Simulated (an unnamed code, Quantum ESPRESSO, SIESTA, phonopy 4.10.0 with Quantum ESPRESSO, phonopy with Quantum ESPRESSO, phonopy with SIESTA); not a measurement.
**TlZnCl3 (Pm-3m): zone-centre modes from displaced atoms**

Is this structure of TlZnCl3 (Pm-3m) stable at the zone centre?

Program: Quantum ESPRESSO 7.5. Level of theory: DFT PBE, scalar-relativistic, plane waves, JTH PAW pseudopotentials (first level). Results are calculated unless marked as measured.

Most raw output is cut from this account.

The structure was built from a prototype and need not be the compound's stable phase.

**1. The structure**

It takes space group Pm-3m (No. 221, cubic). Conventional cell: a = 4.998 Å, b = 4.998 Å, c = 4.998 Å, α = 90.00°, β = 90.00°, γ = 90.00°. Nearest to Tl lie 12 Cl at 3.53 Å. Nearest to Zn lie 6 Cl at 2.50 Å. Nearest to Cl lie 2 Zn at 2.50 Å. Farther neighbours and most contacts between anions are not listed.

**2. A first look**

A cheap run with smearing and empty bands tells whether the crystal has a gap, which sets the smearing width and the k meshes later on.

This step: DFT PBE, scalar-relativistic, plane waves, PAW; PAW set soft_1 (unnamed code).

Contents of input.yaml:

```yaml
crystal:
  lattice:
    - [4.998, 0.0, 0.0]
    - [0.0, 4.998, 0.0]
    - [0.0, 0.0, 4.998]
  atoms:
    - { symbol: Tl, position: [0.0, 0.0, 0.0] }
    - { symbol: Zn, position: [0.5, 0.5, 0.5] }
    - { symbol: Cl, position: [0.5, 0.5, 0.0] }
    - { symbol: Cl, position: [0.5, 0.0, 0.5] }
    - { symbol: Cl, position: [0.0, 0.5, 0.5] }
kpoints:
  mp_grid: { grid: [4, 4, 4] }
hamiltonian:
  xc: pbe
  pseudopotentials: { kind: paw, paw: { folder: soft_1 } }
scf:
  occupations: { method: gaussian, width: 0.1 }
output:
  forces: true
  stress: true
  eigenvalues: true
```

Launch:

```sh
dft run input.yaml --threads 4 --pin off --max-ram 9216MiB --backend cpu --events-out ev --progress --plain --runs-dir out
```

It took 0.41 s on 4 threads of AMD EPYC 9B45 (Zen 5), shared host; peak memory 0.46 GiB.

Worked out from the results:

- pressure: -0.4672 GPa
- gap on the k-mesh: 1.433 eV
- volume per atom: 24.97 Å³

A gap of 1.4 eV opens on this mesh, so the crystal is taken as an insulator; the start stands at -0.47 GPa.

**3. Relaxing the cell, Quantum ESPRESSO PBE**

A level has its own equilibrium cell, which is sought here. Plane waves with JTH PAW potentials: the basis doesn't move with the atoms and converges with the cutoff.

This step: DFT PBE, scalar-relativistic, plane waves, JTH PAW pseudopotentials (Quantum ESPRESSO 7.5).

Contents of relax.py:

```python
import os
import numpy as np
from ase.io import read, write
from ase.calculators.espresso import Espresso, EspressoProfile
from ase.constraints import FixSymmetry
from ase.optimize import BFGS
from ase.filters import FrechetCellFilter

def calculator(label):
    return Espresso(profile=EspressoProfile(command='mpirun -n 4 pw.x -nk 4', pseudo_dir=os.path.abspath('pseudo')), directory=label,
                    pseudopotentials={'Tl': 'Tl.upf', 'Zn': 'Zn.upf', 'Cl': 'Cl.upf'}, kpts=(6, 6, 6),
                    input_data=dict(ecutwfc=68.0, ecutrho=340.0, occupations='smearing', smearing='gaussian', degauss=0.002, conv_thr=1e-10,
                                    mixing_beta=0.7, electron_maxstep=200, tprnfor=True, tstress=True))

atoms = read('POSCAR')
atoms.set_constraint(FixSymmetry(atoms, symprec=1e-3))
atoms.calc = calculator('relax')
opt = BFGS(FrechetCellFilter(atoms), trajectory='relax.traj')
if not opt.run(fmax=0.002, steps=80):
    raise RuntimeError('relaxation not converged')
print('cell', atoms.cell.cellpar().round(4), 'volume per atom', round(atoms.get_volume() / len(atoms), 4))
```

Contents of POSCAR:

```
Tl Zn Cl
 1.0000000000000000
     4.9980000000000002    0.0000000000000000    0.0000000000000000
     0.0000000000000000    4.9980000000000002    0.0000000000000000
     0.0000000000000000    0.0000000000000000    4.9980000000000002
 Tl  Zn  Cl 
   1   1   3
Direct
  0.0000000000000000  0.0000000000000000  0.0000000000000000
  0.5000000000000000  0.5000000000000000  0.5000000000000000
  0.5000000000000000  0.5000000000000000  0.0000000000000000
  0.5000000000000000  0.0000000000000000  0.5000000000000000
  0.0000000000000000  0.5000000000000000  0.5000000000000000
```

Launch:

```sh
python relax.py
```

Step by step:

| step | energy less that of the first step (eV) | volume (Å³) |
| --- | --- | --- |
| 1 | 0.0000 | 124.85 |
| 2 | -0.0002 | 124.77 |
| 3 | -0.0021 | 123.00 |
| 4 | -0.0021 | 123.27 |

| conventional cell, symmetrised | before | after | change |
| --- | --- | --- | --- |
| a (Å) | 4.998 | 4.977 | -0.4 % |
| b (Å) | 4.998 | 4.977 | -0.4 % |
| c (Å) | 4.998 | 4.977 | -0.4 % |
| volume (Å³/atom) | 24.97 | 24.65 | -1.3 % |

Final coordinates:

```cif
data_structure
_symmetry_space_group_name_H-M 'P 1'
_symmetry_Int_Tables_number 1
_cell_length_a 4.9768
_cell_length_b 4.9768
_cell_length_c 4.9768
_cell_angle_alpha 90.000
_cell_angle_beta 90.000
_cell_angle_gamma 90.000
_cell_volume 123.27
loop_
_atom_site_label
_atom_site_type_symbol
_atom_site_fract_x
_atom_site_fract_y
_atom_site_fract_z
_atom_site_occupancy
Tl1 Tl 0.00000 0.00000 0.00000 1
Zn2 Zn 0.50000 0.50000 0.50000 1
Cl3 Cl 0.50000 0.50000 0.00000 1
Cl4 Cl 0.50000 0.00000 0.50000 1
Cl5 Cl 0.00000 0.50000 0.50000 1
```

Numbers from this step:

```
volume per atom : 24.65 Å³
```

The cutoff is raised for this step, since the stress converges more slowly than the forces and a low one would shrink the cell.

**4. Forces on displaced atoms, Quantum ESPRESSO PBE (own cell)**

At the zone centre all cells move alike, so single atoms of the unit cell are moved, by 0.02 Å along the few directions that symmetry leaves unlike.

Contents of forces.py:

```python
import os
import numpy as np
from ase.io import read, write
from ase.calculators.espresso import Espresso, EspressoProfile
from glob import glob

def calculator(label):
    return Espresso(profile=EspressoProfile(command='mpirun -n 4 pw.x -nk 4', pseudo_dir=os.path.abspath('pseudo')), directory=label,
                    pseudopotentials={'Tl': 'Tl.upf', 'Zn': 'Zn.upf', 'Cl': 'Cl.upf'}, kpts=(6, 6, 6),
                    input_data=dict(ecutwfc=50.0, ecutrho=250.0, occupations='smearing', smearing='gaussian', degauss=0.002, conv_thr=1e-10,
                                    mixing_beta=0.7, electron_maxstep=200, tprnfor=True, tstress=False))

forces = []
for name in sorted(glob('POSCAR-*')):
    atoms = read(name, format='vasp')
    atoms.calc = calculator(name.replace('POSCAR', 'disp'))
    forces.append(atoms.get_forces())
    print(name, 'energy', round(atoms.get_potential_energy(), 6), 'eV  largest force', round(float(abs(forces[-1]).max()), 5), 'eV/A', flush=True)
np.save('forces.npy', np.array(forces))
```

Contents of POSCAR:

```
Tl Zn Cl
 1.0000000000000000
     4.9768355999999985    0.0000000000000000    0.0000000000000000
     0.0000000000000000    4.9768355999999985    0.0000000000000000
     0.0000000000000000    0.0000000000000000    4.9768355999999985
 Tl  Zn  Cl 
   1   1   3
Direct
  0.0000000000000000  0.0000000000000000  0.0000000000000000
  0.5000000000000000  0.5000000000000000  0.5000000000000000
  0.5000000000000000  0.5000000000000000  0.0000000000000000
  0.5000000000000000  0.0000000000000000  0.5000000000000000
  0.0000000000000000  0.5000000000000000  0.5000000000000000
```

Contents of displace.py:

```python
import phonopy
from phonopy.interface.calculator import read_crystal_structure, write_supercells_with_displacements

cell, info = read_crystal_structure('POSCAR', interface_mode='vasp')
ph = phonopy.Phonopy(cell, supercell_matrix=[1, 1, 1], primitive_matrix='P')
ph.generate_displacements(distance=0.02)
write_supercells_with_displacements('vasp', ph.supercell, ph.supercells_with_displacements)
ph.save('phonopy_disp.yaml')
print(len(ph.supercells_with_displacements), 'displaced supercells of', len(ph.supercell), 'atoms')
```

Launch:

```sh
python displace.py
python forces.py
```

The largest force components lie between 0.0054 and 0.059 eV/Å. The forces are taken at 50 Ry, well under the cutoff of the relaxation, so they carry a larger basis error.

**5. Force constants by phonopy, Quantum ESPRESSO PBE (own cell)**

Forces over shifts give the constants, symmetry fills in the rest, and the drift of the forces is removed so that the acoustic modes vanish at Γ.

Contents of phonons.py:

```python
import numpy as np
import phonopy

ph = phonopy.load('phonopy_disp.yaml', produce_fc=False, is_nac=False)
f = np.load('forces.npy')
ph.forces = f - f.mean(axis=1, keepdims=True)
ph.produce_force_constants()
ph.symmetrize_force_constants()
ph.run_qpoints([[0, 0, 0]])
print('THz', np.round(ph.qpoints.frequencies[0], 3))
ph.set_irreps([0, 0, 0], degeneracy_tolerance=0.05)
ph.show_irreps()
```

Launch:

```sh
python phonons.py
```

Numbers from this step:

```
highest optical zone-centre mode (no LO-TO term) : 202.4 cm⁻¹
lowest optical zone-centre mode                  : -27.63 cm⁻¹
```

No LO-TO term; unit eigenvectors of the mass-weighted matrix. Modes at Γ, with each element's share of the kinetic energy (negative means imaginary):

| mode | frequency (cm⁻¹) | symmetry | Tl % | Zn % | Cl % |
| --- | --- | --- | --- | --- | --- |
| 1 | -27.6 | T1u | 0 | 52 | 47 |
| 2 | -27.6 | T1u | 0 | 52 | 47 |
| 3 | -27.6 | T1u | 0 | 52 | 47 |
| 4 | 0.0 | T1u | 54 | 17 | 28 |
| 5 | 0.0 | T1u | 54 | 17 | 28 |
| 6 | 0.0 | T1u | 54 | 17 | 28 |
| 7 | 26.0 | T1u | 45 | 27 | 28 |
| 8 | 26.0 | T1u | 45 | 27 | 28 |
| 9 | 26.0 | T1u | 45 | 27 | 28 |
| 10 | 88.1 | T2u | 0 | 0 | 100 |
| 11 | 88.1 | T2u | 0 | 0 | 100 |
| 12 | 88.1 | T2u | 0 | 0 | 100 |
| 13 | 202.4 | T1u | 0 | 3 | 97 |
| 14 | 202.4 | T1u | 0 | 3 | 97 |
| 15 | 202.4 | T1u | 0 | 3 | 97 |

Displacements in mode 2 (-27.6 cm⁻¹), the largest set to 1:
```
Tl1  0.05 -0.01  0.00
Zn2  1.00 -0.19 -0.07
Cl3 -0.88  0.17  0.02
Cl4 -0.88  0.07  0.06
Cl5 -0.35  0.17  0.06
```

Displacements in mode 15 (202.4 cm⁻¹), the largest set to 1:
```
Tl1  0.00  0.00  0.00
Zn2 -0.15  0.00  0.00
Cl3 -0.35  0.00  0.00
Cl4 -0.35  0.00  0.00
Cl5  1.00  0.00  0.00
```

The lowest optical mode at Γ is imaginary, 28i cm⁻¹.

**6. What came out**

```yaml
space_group_after_relaxation: Pm-3m
highest_optical_zone_centre_mode_no_lo_to_term_first_level: 202.4 cm⁻¹
```

**Reading.** With Quantum ESPRESSO PBE the optical modes of TlZnCl3 at the zone centre run from 28i to 202 cm⁻¹, so the structure is a saddle point at this level. Without the LO-TO term the highest polar mode is the transverse one. Run on this crystal but set aside and not shown: SIESTA PBE DZP (a faulty published potential; it missed the first level by 17 % in the root mean square); SIESTA PBE TZP (a faulty published potential; it missed the first level by 17 % in the root mean square). No LO-TO term was added to the displaced-cell results, so polar modes near Γ lack their splitting. Left out of this account: PBE with numerical atomic orbitals (DZP), PseudoDojo NC converted to PSML, since a potential file or the pair correction is known to be faulty here; PBE with numerical atomic orbitals (TZP), PseudoDojo NC converted to PSML, since a potential file or the pair correction is known to be faulty here. What is said of the levels holds for those shown. These are harmonic frequencies at zero temperature: anharmonic shifts and linewidths and thermal expansion are left out. Spin-orbit coupling is left out, which can matter for the heavy elements here. The structure is a hypothetical one, built on a prototype.

[Host names and launcher messages were left out of these logs when they were recorded.]

[Logs are printed without paths, hosts, clocks, repeated set-up lines and the standing remarks that a program may print on its own settings, such as how far it seeks lower states.]

[Hosts, paths, dates, database ids (printed as entryN), source tags and the programs' standing remarks are cut or masked in the printed files.]
